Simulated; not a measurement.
# Ti2CO2/Ti2CO2 (MXene bilayer): band gap by G0W0 on HSE06, part 2 of 2

Wanted: the fundamental gap of Ti2CO2/Ti2CO2 (MXene bilayer) with a many-body correction, and what it costs.

HSE06, then G0W0 on it, plane waves, PAW. Known limits of the many-body steps: not at the basis limit; coarse mesh for a sheet.

So far. Step 2 (The starting point: HSE06): The gap is indirect, with the least direct gap 0.53 eV higher.

In doubt: masses and optical values from hybrid runs of this build are listed as unsure, which bears on the screening that GW takes from such a start.

**3. The quasiparticle correction**

G0W0 replaces the xc potential by the self-energy, built once from these orbitals. Only a window of levels is corrected, while the sums run over the empty bands that the input names. This step takes PAW set soft_1 files.

This step: G0W0 on HSE06, plane waves, PAW; PAW set soft_1.

The input, input.yaml:

```yaml
crystal:
  lattice:
    - [2.9826688811, 0.0, 0.0]
    - [-1.4913344405, 2.5830670221, 0.0]
    - [0.0, 0.0, 46.4]
  atoms:
    - { symbol: C, position: [0.0, 0.0, 0.4225925787] }
    - { symbol: Ti, position: [0.3333333333, 0.6666666667, 0.4504337059] }
    - { symbol: Ti, position: [0.6666666667, 0.3333333333, 0.394745721] }
    - { symbol: O, position: [0.6666666667, 0.3333333333, 0.469926986] }
    - { symbol: O, position: [0.3333333333, 0.6666666667, 0.375140669] }
    - { symbol: C, position: [0.3333333333, 0.6666666667, 0.5774074213] }
    - { symbol: Ti, position: [0.6666666667, 0.3333333333, 0.605254279] }
    - { symbol: Ti, position: [0.0, 0.0, 0.5495662941] }
    - { symbol: O, position: [0.0, 0.0, 0.624859331] }
    - { symbol: O, position: [0.6666666667, 0.3333333333, 0.530073014] }
  periodic: [true, true, false]
kpoints:
  mp_grid: { grid: [6, 6, 1] }
hamiltonian:
  xc: hse06
  pseudopotentials: { kind: paw, paw: { folder: soft_1 } }
scf:
  occupations: { method: fixed }
gw:
  n_empty_bands: 153
  ecut_chi: 33
  qp_bands: [v3, c3]
  qp_kpoints: band_edges
  screening: { model: contour_deformation }
```

The run is started by

```sh
dft run input.yaml --threads 4 --pin off --max-ram 17510MiB --backend cpu --events-out ev --progress --plain --runs-dir out
```

Numbers of over 12 decimals in the logs are rounded to 6 here.

The log of the run:

```text
[...]
Crystal: 10 atoms, lattice volume = 357.486 Å³
Basis set: ecut = 420 eV, 6815 PW (Γ)
Bands: 50, of which v1, the nominal top of the filled ones, is band 40 counted from 1 (39 counted from 0)
Symmetry: 12 space group operations
[...]
k-points: 7 of 36
[...]
SCF iter  12: F=-12780.625154 eV  HF=-12780.625156 eV  |F-HF|=1.15e-6  |Δ(HF+E_count)|=   1.71e-5  Δρ=2.85e-5  dr2=2.73e-6  ethr=1.43e-7  ⟨swp⟩=3.0  Hψ=798  notcnv=0
SCF 1 stopped early in 12 iterations: F = -12780.625154 eV  dr2 = 2.73e-6
[...]
Frozen-core exchange: fock
SCF iter   1: F=—  HF=-12778.689688 eV  |F-HF|=—  |Δ(HF+E_count)|=         —  Δρ=1.77e-2  dr2=1.59e0  ethr=3.41e-8  ⟨swp⟩=11.1  Hψ=2769  notcnv=0
[...]
SCF iter   8: F=-12778.352009 eV  HF=-12778.352021 eV  |F-HF|=1.18e-5  |Δ(HF+E_count)|=   1.86e-5  Δρ=7.02e-5  dr2=3.12e-5  ethr=3.41e-8  ⟨swp⟩=4.1  Hψ=1144  notcnv=0
SCF 2 stopped early in 8 iterations: F = -12778.352009 eV  dr2 = 3.12e-5
hybrid outer 1: dexx = +9.547e-2 eV, tail = 2.86e-4 eV
[...]
Frozen-core exchange: fock
SCF iter   1: F=—  HF=-12778.350284 eV  |F-HF|=—  |Δ(HF+E_count)|=         —  Δρ=1.41e-4  dr2=1.10e-4  ethr=1.79e-6  ⟨swp⟩=3.9  Hψ=909  notcnv=0
[...]
SCF iter   2: F=—  HF=-12778.350263 eV  |F-HF|=—  |Δ(HF+E_count)|=   2.13e-5  Δρ=2.27e-5  dr2=2.78e-6  ethr=1.42e-9  ⟨swp⟩=4.7  Hψ=2062  notcnv=0
eigensolver tolerance schedule: the retry pair's looser diagonalisation over-reported the residual by 0.12 of it (diagonalisation noise at 0.12 of the residual, at the tolerance the schedule requests for it); recorded, not acted on — ethr = c·dr2/N_el stays at c = 1.0e-1
SCF iter   3: F=—  HF=-12778.350283 eV  |F-HF|=—  |Δ(HF+E_count)|=   1.96e-5  Δρ=1.63e-5  dr2=1.08e-6  ethr=1.27e-9  ⟨swp⟩=6.0  Hψ=1290  notcnv=0
[...]
SCF iter   7: F=-12778.350284 eV  HF=-12778.350284 eV  |F-HF|=5.17e-9  |Δ(HF+E_count)|=   1.45e-8  Δρ=1.36e-6  dr2=4.94e-8  ethr=1.67e-11  ⟨swp⟩=4.0  Hψ=1025  notcnv=0
SCF 3 converged in 7 iterations: F = -12778.350284 eV  dr2 = 4.94e-8
[...]
NSCF: frozen V_eff on 7 k-points
Exchange-term sweep: 0 of 7 (spin, k) points
Exchange-term sweep: 1 of 7 (spin, k) points
Exchange-term sweep: 2 of 7 (spin, k) points
Exchange-term sweep: 3 of 7 (spin, k) points
Exchange-term sweep: 4 of 7 (spin, k) points
Exchange-term sweep: 5 of 7 (spin, k) points
Exchange-term sweep: 6 of 7 (spin, k) points
Exchange-term sweep: 7 of 7 (spin, k) points
G₀W₀ screening: q 1/7
[... further progress lines ...]
[...]
Free energy (F): -12778.350286 eV
Frozen-core exchange: fock
[...]
Internal energy: -12778.350286 eV  (E = F + TS)
E sigma→0 (E₀):  -12778.350286 eV
Fermi energy:    -6.330669 eV
[...]
--- Band table (eV; the first three rows and the last of 7) ---
  k-point 0: bands = [... 36 lower, -6.3505, -6.3505, -6.3307, -6.3307, -4.8165, -4.8165, -4.8146, -4.8146, ... 1 higher]
  k-point 1: bands = [... 36 lower, -7.6997, -7.5232, -7.4645, -7.4524, -4.8137, -4.7738, -3.9520, -3.9427, ... 1 higher]
  k-point 2: bands = [... 36 lower, -8.5688, -8.5314, -8.1458, -8.1377, -5.1559, -5.1070, -3.5126, -3.5068, ... 1 higher]
  k-point 6: bands = [... 36 lower, -10.0093, -9.8246, -9.8246, -9.5812, -4.1390, -4.1390, -3.6068, -3.6068, ... 1 higher]
  the weakly bound empty levels are not read free of the cell's end (exact_exchange)
  guard bands above this table: 5 of the run's 50 bands. The solve was not asked for them (output.publish_guard_bands: true or output.eigenvalues: true publishes all)
--- G₀W₀: contour deformation, 7 samples at zero and on the imaginary axis and 2 off it, 36 q-points, 153 empty bands' worth ---
  eigenvalues of the whole cell's RPA ε∞ on this k-mesh (on a slab, of 1 + 4πα/V) = 1.2190, 5.2907, 5.2907; static W/v taken at q = 0 is 0.340836
  gw.qp_kpoints: band_edges: 5 of 7 stored k-points solved, in 1 pass; an edge of the gap read off the rows below is read off those points alone
    valence top: of the k-points left out ik 4 came nearest to being solved in a further pass, in band 40 (counted from 1, as in the quasiparticle table): it holds the edge there only if its correction is more favourable than any solved in that band by at least 1.901 eV; those differ by 0.083 eV
    conduction bottom: of the k-points left out ik 4 came nearest to being solved in a further pass, in band 41 (counted from 1, as in the quasiparticle table): it holds the edge there only if its correction is more favourable than any solved in that band by at least 0.691 eV; those differ by 0.222 eV
  `?` marks the rows in doubt; gw_qp.tsv's column doubts and the gw_qp event give each row's grounds
    ik  band        ε_KS         Σx   Σc(E_QP)       V_xc       Z   E_QP_lin       E_QP  E_QP is
     0    38     -6.3505   -19.6471     1.9063   -18.6200  0.7532    -5.4886    -5.4714  root
     0    39     -6.3307   -19.6756     1.9079   -18.6498  0.7535    -5.4657    -5.4485  root
     0    40     -6.3307   -19.6756     1.9079   -18.6498  0.7535    -5.4657    -5.4485  root
     0    41     -4.8165   -13.1888    -5.2499   -19.6261  0.7273    -3.5329    -3.6291  root
     0    42     -4.8165   -13.1888    -5.2499   -19.6261  0.7273    -3.5329    -3.6291  root
     0    43     -4.8146   -13.1875    -5.2539   -19.6284  0.7272    -3.5312    -3.6276  root
     1    38     -7.5232   -21.2474     2.8523   -19.1766  0.7470    -6.7570    -6.7417  root
     1    39     -7.4645   -18.9404     1.6274   -18.2224  0.7440    -6.5746    -6.5551  root
     1    40     -7.4524   -18.9583     1.6237   -18.2455  0.7441    -6.5610    -6.5414  root
     1    41     -4.8137   -13.0910    -4.9439   -19.1178  0.7304    -3.6589    -3.7308  root
     1    42     -4.7738   -13.2224    -4.9227   -19.2320  0.7292    -3.6125    -3.6870  root
     1    43     -3.9520   -13.2474    -5.7595   -20.1596  0.7133    -2.7049    -2.7992  root
     2    38     -8.5314   -20.7788     2.8432   -18.7671  0.7366    -7.7188    -7.6999  root
     2    39     -8.1458   -19.1876     2.1676   -17.9164  0.7401    -7.2698    -7.2493  root
     2    40     -8.1377   -19.2080     2.1691   -17.9352  0.7403    -7.2618    -7.2414  root
     2    41     -5.1559   -13.3282    -4.4007   -18.7387  0.7368    -4.0862    -4.1462  root ?
     2    42     -5.1070   -13.4400    -4.3855   -18.8386  0.7356    -4.0336    -4.0938  root
     2    43     -3.5126   -13.4529    -6.1006   -20.7593  0.7061    -2.1977    -2.3068  root ?
     3    38     -8.6136   -20.9416     3.1194   -18.5927  0.7378    -7.8595    -7.8430  root
     3    39     -8.1447   -19.5792     2.4682   -17.9711  0.7419    -7.3038    -7.2847  root
     3    40     -8.1344   -19.6119     2.4742   -17.9970  0.7422    -7.2940    -7.2750  root
     3    41     -5.3482   -13.3565    -4.2473   -18.5692  0.7394    -4.3127    -4.3829  root
     3    42     -5.2867   -13.5167    -4.2019   -18.6856  0.7382    -4.2496    -4.3196  root
     3    43     -3.6561   -12.9343    -5.9600   -19.9764  0.7094    -2.4926    -2.5742  root
     6    38     -9.8246   -22.3382     3.6349   -19.4963  0.7151    -9.0510    -9.0316  root
     6    39     -9.8246   -22.3382     3.6349   -19.4963  0.7151    -9.0510    -9.0316  root
     6    40     -9.5812   -23.0955     3.7172   -20.2067  0.7216    -8.7734    -8.7528  root
     6    41     -4.1390   -13.2406    -5.6587   -20.0472  0.7185    -2.8980    -2.9912  root
     6    42     -4.1390   -13.2406    -5.6587   -20.0472  0.7185    -2.8980    -2.9912  root
     6    43     -3.6068   -12.7180    -6.1929   -20.0349  0.7077    -2.3955    -2.4827  root
```

It took 5.9 min on 4 threads of Arm Neoverse V1, shared host; peak memory 8.8 GiB.

Numbers from this step:

| Quantity | Value |
| --- | --- |
| bands summed | 193 |
| plane waves in the screening matrix | 193 |
| q-points in the mesh | 36 |
| G0W0 gap on the mesh | 1.066 eV |
| k of the valence top | 0, 0, 0 |
| k of the conduction bottom | 0, -0.5, 0 |
| starting gap on the mesh | 0.9824 eV |
| Z at the valence top | 0.7535 |
| Z at the conduction bottom | 0.7394 |
| least direct G0W0 gap on the computed points | 1.819 eV |

The gap on the mesh goes from 0.98 eV to 1.07 eV, a correction of +0.08 eV. Between the two edge states, bare exchange in place of the xc potential would open the gap by 6.24 eV, and correlation takes back 6.16 eV.

Limits: finite bands, cutoff and mesh; coarse mesh for a sheet. v1 is the top filled band, c1 the lowest empty one. Levels before and after the correction, in eV, zero at the valence-band top of each column:

|  | conduction bottom | valence top |
| --- | --- | --- |
| HSE06 | 0.98 | 0.00 |
| G0W0 | 1.07 | 0.00 |

|  | level | occupation | energy (eV) |
| --- | --- | --- | --- |
| HSE06 | Γ v3 | 2 | -0.020 |
| HSE06 | Γ v2-v1 | 2 | 0.000 |
| HSE06 | Γ c1-c3 | 0 | 1.514 |
| HSE06 | (0 -0.5 0) v3 | 2 | -2.283 |
| HSE06 | (0 -0.5 0) v2 | 2 | -1.814 |
| HSE06 | (0 -0.5 0) v1 | 2 | -1.804 |
| HSE06 | (0 -0.5 0) c1 | 0 | 0.982 |
| HSE06 | (0 -0.5 0) c2 | 0 | 1.044 |
| HSE06 | (0 -0.5 0) c3 | 0 | 2.675 |
| G0W0 | Γ v3 | 2 | -0.023 |
| G0W0 | Γ v2-v1 | 2 | 0.000 |
| G0W0 | Γ c1-c3 | 0 | 1.819 |
| G0W0 | (0 -0.5 0) v3 | 2 | -2.394 |
| G0W0 | (0 -0.5 0) v2 | 2 | -1.836 |
| G0W0 | (0 -0.5 0) v1 | 2 | -1.826 |
| G0W0 | (0 -0.5 0) c1 | 0 | 1.066 |
| G0W0 | (0 -0.5 0) c2 | 0 | 1.129 |
| G0W0 | (0 -0.5 0) c3 | 0 | 2.874 |

How the two edges are built up, in eV (the quasiparticle level is the starting level plus Σx plus Σc less Vxc):

| run | edge | start | Σx | Σc | Vxc | Z | QP |
| --- | --- | --- | --- | --- | --- | --- | --- |
| G0W0 | valence top | -6.33 | -19.68 | 1.91 | -18.65 | 0.75 | -5.45 |
| G0W0 | conduction bottom | -5.35 | -13.36 | -4.25 | -18.57 | 0.74 | -4.38 |

For a hybrid start, Vxc holds its share of exact exchange.

**4. What came out**

```yaml
hse06_gap: 0.98 eV, indirect
g0w0_gap_on_the_mesh: 1.07 eV, from k = Γ to k = (0.000, -0.500, 0.000)
gw_settings: 6×6×1 mesh, 153 empty bands, screening to 33 eV, PAW set soft_1 files
known_limits: not at the basis limit; coarse mesh for a sheet
```

G0W0 changes the gap by +0.08 eV, from 0.98 eV to 1.07 eV on the mesh: the valence edge shifts by +0.88 eV and the conduction edge by +0.97 eV on the run's own scale; in a sheet such absolute shifts are far from their band limit. Z is 0.75 and 0.74 at the edges, as usual for well-defined quasiparticles. The GW step took 5.9 min, about 2.4 times the 2.5 min of the HSE06 step. Bands and cutoff are finite, so the gap is not at the basis limit. The miss can reach some tenths of an eV and take either sign; the mesh is an error of its own. Mesh or cutoff lie under what a gap needs, so these runs test behaviour and cost; their gaps are not to be quoted. The mesh in the plane is coarse for a sheet; gap and any exciton binding can still move on denser ones.

[Paths, hosts, dates, memory and timing lines, banners, echoed tables and standing remarks are left out of the program output.]

[Logs are printed without paths, hosts, clocks, repeated set-up lines and the standing remarks that a program may print on its own settings, such as how far it seeks lower states.]

[Runs of the session that timed out or met a known fault of the program may be left out.]

[Cells called generated may have been cut or substituted from an entry of the Crystallography Open Database or the Materials Project.]

[Hosts, paths, dates, database ids (printed as entryN), source tags and the programs' standing remarks are cut or masked in the printed files.]
